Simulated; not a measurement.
System: SnH5CN2Cl3 (CH(NH2)2SnCl3).

The structure was built from a prototype and need not be the compound's stable phase.

```yaml
crystal:
  lattice:
    - [5.75341, 0.05652, 0.54064]
    - [0.05652, 5.90243, -0.05687]
    - [0.54064, -0.05687, 5.75316]
  atoms:
    - { symbol: C, position: [0.98087, 0.94317, 0.01849] }
    - { symbol: H, position: [0.92608, 0.77359, 0.07266] }
    - { symbol: N, position: [0.88120, 0.03870, 0.85763] }
    - { symbol: N, position: [0.14161, 0.03796, 0.11898] }
    - { symbol: H, position: [0.76099, 0.95356, 0.78238] }
    - { symbol: H, position: [0.21632, 0.95217, 0.23909] }
    - { symbol: H, position: [0.92936, 0.19431, 0.79014] }
    - { symbol: H, position: [0.20968, 0.19346, 0.07122] }
    - { symbol: Sn, position: [0.48584, 0.49216, 0.51397] }
    - { symbol: Cl, position: [0.44019, 0.50239, 0.96980] }
    - { symbol: Cl, position: [0.49674, 0.93102, 0.50345] }
    - { symbol: Cl, position: [0.02997, 0.50303, 0.55921] }
```

The structure was relaxed with PBE-D3(BJ). The runs that relaxed it are not among those shown. PAW set soft_2, made with PBE.

Gaps computed with an electronic-structure code without a self-energy: PBE 2.35 eV.

Q: Estimate the G0W0@PBE gap with 4×4×4 mesh, 807 empty bands, screening to 150 eV, default PAW files.

About 3.86 eV: on its mesh the run moves the gap from 2.35 eV by +1.51 eV. Bands and cutoff are finite, so the gap is not at the basis limit. The miss can reach some tenths of an eV and take either sign; the mesh is an error of its own. The many-body steps are scalar-relativistic: spin-orbit coupling is not in them.

Wall times of the underlying runs (PBE, SnH5CN2Cl3, 12 atoms, k-mesh 4×4×4, cutoff 420 eV), all on 1 × NVIDIA H100 80GB HBM3 (shared by up to 6 runs) with 3 threads of AMD EPYC 7R13 (Zen 3), shared host:

| run | empty bands | screening cutoff | frequencies | wall time |
| --- | --- | --- | --- | --- |
| SCF and bands | – | – | – | 9.9 s |
| G0W0 | 807 | 150 eV | contour deformation | 5.7 min |

[Paths, hosts, dates, memory and timing lines, banners, echoed tables and standing remarks are left out of the program output.]

[Logs are printed without paths, hosts, clocks, repeated set-up lines and the standing remarks that a program may print on its own settings, such as how far it seeks lower states.]

[Runs of the session that timed out or met a known fault of the program may be left out.]

[Cells called generated may have been cut or substituted from an entry of the Crystallography Open Database or the Materials Project.]

[Hosts, paths, dates, database ids (printed as entryN), source tags and the programs' standing remarks are cut or masked in the printed files.]
